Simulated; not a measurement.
# PtC (model cell, started as layered BN type): phonons and vibrational spectra, part 2 of 2

Aim: the vibrations of PtC (model cell, started as layered BN type), their spectra, and whether the structure is stable.

DFT PBE, scalar-relativistic, plane waves, PAW.

So far. Step 5 (Tight relaxation): The forces vanish by symmetry and the pressure is 0.002 GPa, within the tolerances set. The cell now holds 21.44 Å³/atom. Step 6 (Linear response at the zone centre): Before it was imposed, the acoustic sum rule was missed by 2.8e-5 eV/Å². Small misses are needed for a sound result but don't prove that mesh and cutoff are converged. The lowest optical mode is slightly imaginary, 3.8i cm⁻¹, too near zero to call. The relaxed cell has a = 3.350, c = 8.825 Å (conventional setting).

The structure was built from a prototype and need not be the compound's stable phase.

### Step 7. Response at finite wavevector

The mesh has a single point along some directions, so zone-edge points there are not solved. Linear response on a 3×3×1 q mesh gives force constants as far as a supercell of that size would.

input.yaml

```yaml
crystal:
  lattice:
    - [3.3498336265, 0.0, 0.0]
    - [-1.6749168133, 2.901041019, 0.0]
    - [0.0, 0.0, 8.8253723278]
  atoms:
    - { symbol: Pt, position: [0.3333333333, 0.6666666667, 0.25] }
    - { symbol: Pt, position: [0.6666666667, 0.3333333333, 0.75] }
    - { symbol: C, position: [0.6666666667, 0.3333333333, 0.25] }
    - { symbol: C, position: [0.3333333333, 0.6666666667, 0.75] }
kpoints:
  mp_grid: { grid: [15, 15, 6] }
hamiltonian:
  xc: pbe
scf:
  occupations: { method: methfessel_paxton, width: 0.2 }
output:
  eigenvalues: true
phonons:
  method: dfpt
  qmesh: [3, 3, 1]
  temperatures: { t_max: 1000, t_step: 50 }
  qpath:
    path:
      - [[0.0, 0.0, 0.0], [0.5, 0.0, 0.0], [0.33333333, 0.33333333, 0.0], [0.0, 0.0, 0.0], [0.0, 0.0, 0.5], [0.5, 0.0, 0.5], [0.33333333, 0.33333333, 0.5], [0.0, 0.0, 0.5]]
      - [[0.5, 0.0, 0.5], [0.5, 0.0, 0.0]]
      - [[0.33333333, 0.33333333, 0.5], [0.33333333, 0.33333333, 0.0]]
    npoints: 10
```

Launch:

```console
$ dft run input.yaml --threads 4 --pin off --max-ram 7168MiB --backend cpu --events-out ev --progress --plain --runs-dir out
```

Numbers of over 12 decimals in the logs are rounded to 6 here.

The log of the run:

```text
[...]
Crystal: 4 atoms, lattice volume = 85.765 Å³
Basis set: ecut = 420 eV, 1685 PW (Γ), exchange–correlation on 48×48×120 points (8 copies of the dense FFT grid, shifted against one another)
Bands: 27, of which v1, the nominal top of the filled ones, is band 22 counted from 1 (21 counted from 0)
Symmetry: 24 space group operations
k-points: 108 of 1350
[...]
SCF iter   1: F=—  HF=-25543.066052 eV  |F-HF|=—  |Δ(HF+E_count)|=         —  Δρ=9.77e-3  dr2=7.75e-2  ethr=1.77e-3  ⟨swp⟩=5.0  Hψ=11761  notcnv=0
[...]
SCF iter   8: F=-25543.047598 eV  HF=-25543.047598 eV  |F-HF|=1.46e-11  |Δ(HF+E_count)|=  1.67e-10  S|Δr|=    0.00e0  Δρ=4.91e-8  dr2=1.09e-12  ethr=1.00e-12  ⟨swp⟩=7.6  Hψ=13688  notcnv=0
SCF 1 converged in 8 iterations: F = -25543.047598 eV  dr2 = 1.09e-12
[...]
phonons: the bands overlap, so this run is a metal and interpolates without the dipole-dipole term. If the crystal is really an insulator or semiconductor, its LO-TO splitting is missing
NSCF: frozen V_eff on 108 k-points
[...]
DFPT response loops at q = (0, 0, 0) (fractional): preconditioner auto → none (partly filled bands, converged f_vac=0.247); β = 0.50; Broyden in place of MSR1
[...]
SCF converged after 8 iterations
[...]
Free energy (F): -25543.047598 eV
[...]
Internal energy: -25543.043083 eV  (E = F + TS)
E sigma→0 (E₀):  -25543.046469 eV
Entropy (-TS):   -0.004515 eV (-1.129 meV/atom)
Fermi energy:    7.788083 eV
[...]
--- Band table (eV; the first three rows and the last of 108) ---
  k-point 0: bands = [... 18 lower, 4.7835, 4.7835, 5.1227, 5.5336, 11.8489, 12.8439, 12.8633, 13.5567, ... 1 higher]
  k-point 1: bands = [... 18 lower, 4.7822, 4.7822, 5.1663, 5.5148, 11.8766, 12.5472, 13.2199, 13.5585, ... 1 higher]
  k-point 2: bands = [... 18 lower, 4.7789, 4.7789, 5.2648, 5.4593, 11.9602, 12.2961, 13.5631, 13.5631, ... 1 higher]
  k-point 107: bands = [... 18 lower, 4.3108, 4.3108, 5.6962, 5.6962, 6.9508, 6.9508, 10.1336, 10.1336, ... 1 higher]
--- Phonons (Γ-DFPT): 4 representative perturbations + reference (Σ response iterations 14) ---
  ASR residual: 2.307e-5 → 0.000e0 eV/Å²; symmetrization residual: 2.609e-6 eV/Å²
  ASR residual per site (eV/Å²): 2.31e-5 2.31e-5 2.27e-5 2.27e-5
[...]
--- Phonons (arbitrary-q DFPT): 3 irreducible q on the 3×3×1 mesh ---
  q = [0.0000, 0.0000, 0.0000] (star 1, of the zone-centre solve; hermiticity 2.35e-7, symmetrization 5.79e-11): -3.84 -3.84 -0.00 0.00 0.00 10.73 27.18 27.50 728.45 728.45 731.43 731.43
  q = [0.0000, 0.3333, 0.0000] (star 6, 6 solved perturbations on 480 of 1350 k-point pairs; hermiticity 1.06e-7, symmetrization 2.16e-10): -28.12 -25.42 -19.33 -18.38 123.89 125.87 135.57 136.15 631.34 631.39 695.38 697.99
  q = [0.3333, 0.3333, 0.0000] (star 2, 4 solved perturbations in 1328 linear systems a pass and spin channel, the states on 480 of 1350 k-point pairs; hermiticity 1.18e-7, symmetrization 7.29e-9): -131.88 -130.64 61.90 61.90 63.47 63.47 181.02 181.02 596.42 596.46 731.30 731.30
  sum rule: each row above includes the acoustic sum rule's correction from the zone centre's row sums; it moved no ω² by more than (0.72 cm⁻¹)²
  mesh force constants: q→R imaginary residual 1.97e-16; ASR residual 2.307e-5 → 0.000e0 eV/Å²; symmetrization residual 7.566e-15 eV/Å²
  interpolated dispersion: 93 rows × 12 modes
  density of states and harmonic sums: on the 21×21×7 q-mesh, interpolated from the force constants of a 3×3×1 supercell (no non-analytic term)
  largest difference from the sums on the solved wave vectors: F 1.19e-1 eV, S 1.61e-4 and C_V 4.12e-5 eV/K
  zero-point energy: 0.198512 eV/cell   skipped modes (ω ≤ 0): 606, of them read as no rigid motion or as one in doubt: 603 (3.188e0 modes/cell left out, lowest -131.88 cm⁻¹)   left out of the sums: 2.66e-1 of the cell's modes: C_V's classical limit lies that fraction below 3 k_B per atom; for a crystal, a wire or a layer, F and S can be off by more, and a phonons.interpolated_qmesh denser along its periods is the remedy for the sampling
```

Wall time 6.2 min (4 threads of Intel Xeon Platinum 8259CL at 2.50GHz (Skylake/Cascade Lake), shared host); peak memory 2.5 GiB; 24 min of CPU time.

Numbers from this step:

- sum-rule residual before enforcement: 2.31e-5 eV/Å²
- lowest mode on the q mesh (acoustic modes at Γ apart): -131.9 cm⁻¹
- highest frequency at a solved wavevector (no LO-TO term at Γ): 731.4 cm⁻¹

Frequencies (cm⁻¹) solved at each irreducible wavevector; negative means imaginary. Frequencies by wavevector, by row:

| q in reciprocal lattice units | star | mode 1 | mode 2 | mode 3 | mode 4 | mode 10 | mode 11 | mode 12 |
| --- | --- | --- | --- | --- | --- | --- | --- | --- |
| 0 0 0 | 1 | -3.8 | -3.8 | 0 | 0 | 728.5 | 731.4 | 731.4 |
| 0 0.3333 0 | 6 | -28.1 | -25.4 | -19.3 | -18.4 | 631.4 | 695.4 | 698 |
| 0.3333 0.3333 0 | 2 | -131.9 | -130.6 | 61.9 | 61.9 | 596.5 | 731.3 | 731.3 |

Symmetry leaves 3 wavevectors to solve. The lowest mode among them, the acoustic zeros apart, lies at q = (0.333, 0.333, 0) and is imaginary, 131.9i cm⁻¹, so the energy falls along it.

### Step 8. Another isotope

An isotope changes the mass and not the force constants, so no new electronic calculation is needed; the shifts show which modes move this element.

The same force constants with the mass of C changed from 12.011 to 13.003 u (phonopy, no LO-TO term). Both lists are sorted by frequency; levels can cross, so a row need not hold one and the same mode. Modes under 3 cm⁻¹ are left out. Isotope shifts, by row:

| q | rank | natural mass (cm⁻¹) | changed mass (cm⁻¹) |
| --- | --- | --- | --- |
| 0 0 0 | 1 | -3.84 | -3.83 |
| 0 0 0 | 2 | -3.84 | -3.83 |
| 0 0 0 | 6 | 10.73 | 10.7 |
| 0 0 0 | 7 | 27.18 | 26.18 |
| 0 0 0 | 8 | 27.5 | 26.5 |
| 0 0 0 | 9 | 728.5 | 701.8 |
| 0 0 0 | 10 | 728.5 | 701.8 |
| 0 0 0 | 11 | 731.4 | 704.6 |
| 0 0 0 | 12 | 731.4 | 704.6 |
| 0 0.3333 0 | 1 | -28.12 | -27.95 |
| 0 0.3333 0 | 2 | -25.42 | -25.28 |
| 0 0.3333 0 | 3 | -19.33 | -19.27 |
| 0 0.3333 0 | 4 | -18.38 | -18.33 |
| 0 0.3333 0 | 5 | 123.9 | 119.7 |
| 0 0.3333 0 | 6 | 125.9 | 121.7 |
| 0 0.3333 0 | 7 | 135.6 | 135.5 |
| 0 0.3333 0 | 8 | 136.2 | 136.1 |
| 0 0.3333 0 | 9 | 631.3 | 608.5 |
| 0 0.3333 0 | 10 | 631.4 | 608.5 |
| 0 0.3333 0 | 11 | 695.4 | 668.8 |
| 0 0.3333 0 | 12 | 698 | 671.3 |
| 0.3333 0.3333 0 | 1 | -131.9 | -131.2 |
| 0.3333 0.3333 0 | 2 | -130.6 | -130 |
| 0.3333 0.3333 0 | 3 | 61.9 | 60.18 |
| 0.3333 0.3333 0 | 4 | 61.9 | 60.19 |
| 0.3333 0.3333 0 | 5 | 63.47 | 62.74 |
| 0.3333 0.3333 0 | 6 | 63.47 | 62.74 |
| 0.3333 0.3333 0 | 7 | 181 | 181 |
| 0.3333 0.3333 0 | 8 | 181 | 181 |
| 0.3333 0.3333 0 | 9 | 596.4 | 576.1 |
| 0.3333 0.3333 0 | 10 | 596.5 | 576.1 |
| 0.3333 0.3333 0 | 11 | 731.3 | 702.8 |
| 0.3333 0.3333 0 | 12 | 731.3 | 702.8 |

A mode of this element alone would shift by -3.89 %. The highest zone-centre frequency without the field goes from 731.4 to 704.6 cm⁻¹ (-3.7 %).

### Step 9. Outcome

| Quantity | Value |
| --- | --- |
| space group after relaxation (within 0.01 Å) | P6_3/mmc |
| volume per atom | 21.4 Å³ |
| electronic character | no gap on this mesh |
| highest optical mode at the zone centre (no LO-TO term) | 731 cm⁻¹ |
| lowest optical zone-centre mode | -3.8 cm⁻¹ |
| lowest mode on the q mesh (acoustic modes at Γ apart) | -132 cm⁻¹ |
| imaginary modes on the 3×3×1 q mesh | yes |

**Reading.** Modes are clearly imaginary (beyond 10i cm⁻¹) at 2 of the 3 irreducible wavevectors, most at q = (0.333, 0.333, 0) (131.9i cm⁻¹), so this structure is not a minimum of the energy. The optical modes at Γ span -4 to 731 cm⁻¹ (negative means imaginary). The highest mode in this list at Γ, 731.4 cm⁻¹, is mostly motion of C (94 % of the kinetic energy). The q mesh is too sparse to interpolate, so only the solved wavevectors are given. With no gap, or one that is small against the smearing, the frequencies hang on the k mesh and the smearing, most of all near Kohn anomalies. An optical mode within 15 cm⁻¹ of zero is at the mercy of small errors in the force constants, and even its sign is uncertain. Spin-orbit coupling is left out, which can matter for the heavy elements here. The starting cell was built on a prototype and not taken from a measurement, so the phase need not exist. These are harmonic frequencies at zero temperature: anharmonic shifts, linewidths and thermal expansion are left out.

[Logs are printed without paths, hosts, clocks, repeated set-up lines and the standing remarks that a program may print on its own settings, such as how far it seeks lower states.]

[Hosts, paths, dates, database ids (printed as entryN), source tags and the programs' standing remarks are cut or masked in the printed files.]
